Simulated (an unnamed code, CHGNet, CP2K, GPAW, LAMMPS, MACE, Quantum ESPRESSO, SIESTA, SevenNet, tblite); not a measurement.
# Quantum ESPRESSO runs on glassy 62SiO2-21B2O3-8Na2O-8MgO (mol %) (80 atoms), part 2 of 2

How do the settings of Quantum ESPRESSO change the result for glassy 62SiO2-21B2O3-8Na2O-8MgO (mol %) (80 atoms)? A plane-wave run serves as the yardstick.

Program: Quantum ESPRESSO 7.5; the method stands at each step. Banners, paths, timers and routine set-up lines are dropped from the logs unmarked, and long logs keep their key lines alone; longer cuts are marked.

So far. Step 2 (PBE, sssp-1.3.0-efficiency, 60/480 Ry): Forces lie 3.3 % from the reference's.

## 3. PBE, sssp-1.3.0-efficiency, 30/240 Ry

Method: Kohn-Sham DFT, PBE, SSSP efficiency 1.3.0 pseudopotentials, plane waves.

Input file pw.in:

```
&control
  calculation = 'scf'
  pseudo_dir = './pseudo'
  outdir = './tmp'
  disk_io = 'none'
  tprnfor = .true.
  tstress = .true.
/
&system
  ibrav = 0
  nat = 80
  ntyp = 5
  ecutwfc = 30
  ecutrho = 240
  nosym = .true.
  occupations = 'smearing'
  smearing = 'fd'
  degauss = 0.003675
/
&electrons
  conv_thr = 4.0e-07
  electron_maxstep = 100
  mixing_beta = 0.4
  mixing_mode = 'plain'
  diagonalization = 'david'
/
ATOMIC_SPECIES
Si 28.085 Si.upf
B 10.810 B.upf
Na 22.990 Na.upf
Mg 24.305 Mg.upf
O 15.999 O.upf
CELL_PARAMETERS angstrom
9.86421 0.00000 0.00000
0.00000 9.86421 0.00000
0.00000 0.00000 9.86421
ATOMIC_POSITIONS crystal
[... 80 atom lines left out: the same atoms as in the first run ...]
K_POINTS gamma
```

Launch:

```bash
OMP_NUM_THREADS=1 mpirun -np 2 pw.x -in pw.in > output.txt
```

The program printed:

```text
[banner, memory and clock lines left out]
Program PWSCF
     gamma-point specific algorithms are used
     bravais-lattice index     =            0
     lattice parameter (alat)  =      18.6407  a.u.
     unit-cell volume          =    6477.1437 (a.u.)^3
     number of atoms/cell      =           80
     number of atomic types    =            5
     number of electrons       =       424.00
     number of Kohn-Sham states=          254
     kinetic-energy cutoff     =      30.0000  Ry
[... lines left out ...]
     scf convergence threshold =      4.0E-07
[... lines left out ...]
     number of k points=     1  Fermi-Dirac smearing, width (Ry)=  0.0037
[... lines left out ...]
     total energy              =   -2726.46180209 Ry
[... lines left out ...]
     total energy              =   -2729.62416645 Ry
[... lines left out ...]
     total energy              =   -2729.62371172 Ry
[... lines left out ...]
     total energy              =   -2729.64260650 Ry
[... lines left out ...]
     total energy              =   -2729.64260775 Ry
[... lines left out ...]
   -18.4658 -18.3945 -18.1242 -18.0941 -18.0296 -17.9149 -17.8847 -17.8789
   -17.8157 -17.6278 -17.4715 -17.3119 -17.1126 -17.0312 -16.9873 -16.8487
[...]
10.9281  10.9847  11.0560  11.0947  11.1787  11.2872  11.3170  11.4661
    11.5036  11.5322  11.6023  11.6810  11.7837  11.8619  11.9146  12.0191
    12.0907  12.1074  12.1932  12.2274  12.3396  12.3777
     the Fermi energy is     6.0969 ev
!    total energy              =   -2729.64260801 Ry
     estimated scf accuracy    <       0.00000015 Ry
     smearing contrib. (-TS)   =      -0.00000001 Ry
     internal energy E=F+TS    =   -2729.64260801 Ry
     The total energy is F=E-TS. E is the sum of the following terms:
     one-electron contribution =   -1249.55019636 Ry
     hartree contribution      =     847.40639357 Ry
     xc contribution           =    -554.78643289 Ry
     ewald contribution        =   -1244.36908515 Ry
     one-center paw contrib.   =    -528.34328717 Ry
     convergence has been achieved in  10 iterations
     Forces acting on atoms (cartesian axes, Ry/au):
     atom    1 type  1   force =     0.01597029   -0.03393022   -0.05232499
     atom    2 type  1   force =    -0.03364381    0.03103152    0.07753714
     atom    3 type  1   force =     0.01764686   -0.03685309    0.03836793
[...]
atom   79 type  5   force =    -0.02808251   -0.02305485    0.01186732
     atom   80 type  5   force =    -0.01812483   -0.04833996    0.00895648
     Total force =     0.538232     Total SCF correction =     0.000757
     Computing stress (Cartesian axis) and pressure
          total   stress  (Ry/bohr**3)                   (kbar)     P=     -375.08
  -0.00266472   0.00000119  -0.00004912         -391.99        0.18       -7.23
   0.00000119  -0.00257056   0.00002782            0.18     -378.14        4.09
  -0.00004912   0.00002782  -0.00241402           -7.23        4.09     -355.12
     Message from routine punch:
     Nothing written, as per user request (disk_io='none')
```

Compared with the plane-wave run:

| Quantity | Value |
| --- | --- |
| r.m.s. force component | 0.8933 eV/Å |
| r.m.s. difference of force components | 85.62 meV/Å |
| longest difference of force vectors | 291.9 meV/Å |
| force difference over r.m.s. force | 9.726 % |
| slope of forces against the reference's | 1.01 |
| correlation of force components | 0.9954 |
| gap (highest filled to lowest empty level) | 1.748 eV |
| gap difference | -0.0517 eV |
| pressure | -37.51 GPa |
| pressure difference | -37.66 GPa |
| energy less the same-level run's | 543.9 meV/atom |
| r.m.s. force difference from the same-level run | 62.05 meV/Å |

This is a coarse setting, run to see what it loses.

Against the first run (3.3 %), the force difference from the reference is 9.7 %: the cutoff matters here.

The difference per atom is largest on O (0.17 eV/Å on average, against 0.028 on Mg).

## 4. Side by side

Differences are against the plane-wave reference, forces as r.m.s. over components; share is that over the reference's r.m.s. force, slope the least-squares factor from reference forces to these. Total energies of different programs have different zeros and aren't compared.

```
                                              run  Δ force, r.m.s. (meV/Å)  share (%)  slope  Δ pressure (GPa)  Δ gap (eV)  cores  CPU time  memory (GiB)
                                        reference                        -          -      -                 -           -      4      39 s           1.2
         QE PBE, sssp-1.3.0-efficiency, 60/480 Ry                     29.0       3.29  1.001           -0.0839      0.0047      4         -             -
QE PBE, sssp-1.3.0-efficiency, 30/240 Ry (coarse)                     85.6       9.73  1.010             -37.7     -0.0517      2         -             -
```

Rows marked coarse were listed beforehand as settings not expected to be converged; some can still land near the reference.

CPU time is summed over cores on a shared host, where runs went side by side, so it is rough. Memory under MPI is the largest rank's times the ranks.

Within one program, basis, potentials and functional, energies share a zero. Each run against its twin at the usual cutoff or grid and solver:

```
                                     run                              twin  Δ energy (meV/atom)  Δ force, r.m.s. (meV/Å)
QE PBE, sssp-1.3.0-efficiency, 30/240 Ry  sssp-1.3.0-efficiency, 60/480 Ry                  544                     62.1
```

## 5. Outcome

| Quantity | Value |
| --- | --- |
| nearest in forces | QE PBE, sssp-1.3.0-efficiency, 60/480 Ry, 3.3 % |

**Reading.** PBE on plane waves or a grid with other potentials, cutoffs or grids, coarse settings apart, differs from the reference by 3.3 % (QE PBE, sssp-1.3.0-efficiency, 60/480 Ry) of the r.m.s. force; this holds the reference's own error, so differences of a few per cent don't tell which side is nearer the exact PBE result (QE's 60 Ry are 816 eV, against the reference's 420 eV). Runs with settings chosen to be coarse differ by 9.7 % (QE PBE, sssp-1.3.0-efficiency, 30/240 Ry), their programs' other errors included. At the same functional, gaps differ from the reference's 1.80 eV by between -0.05 and +0.00 eV. In pressure, QE PBE, sssp-1.3.0-efficiency, 30/240 Ry misses by -37.7 GPa, at the same functional; a cutoff this low leaves a large Pulay stress. The potentials hold different valence shells: 440 electrons in the reference, 424 in Quantum ESPRESSO with SSSP; this bears on differences. The quench rate of 50 K/ps is many orders above laboratory rates, so the cell is likely richer in defects and strain than a real sample. The network of bonds at the start is that of the classical potential that made the cell, and needn't be the one that DFT or experiment would give. The reference's stress is far from hydrostatic: its diagonal is -1.7, -0.2, 2.3 GPa, compression counted positive. The electronic-structure runs sample only Γ, in a cell whose shortest periodic width is 10 Å.

[Also dropped from logs without a mark: logging warnings of Python, and SIESTA's first energy breakdown and zero terms.]

[Logs are printed without paths, hosts, clocks, repeated set-up lines and the standing remarks that a program may print on its own settings, such as how far it seeks lower states.]

[Hosts, paths, dates, database ids (printed as entryN), source tags and the programs' standing remarks are cut or masked in the printed files.]
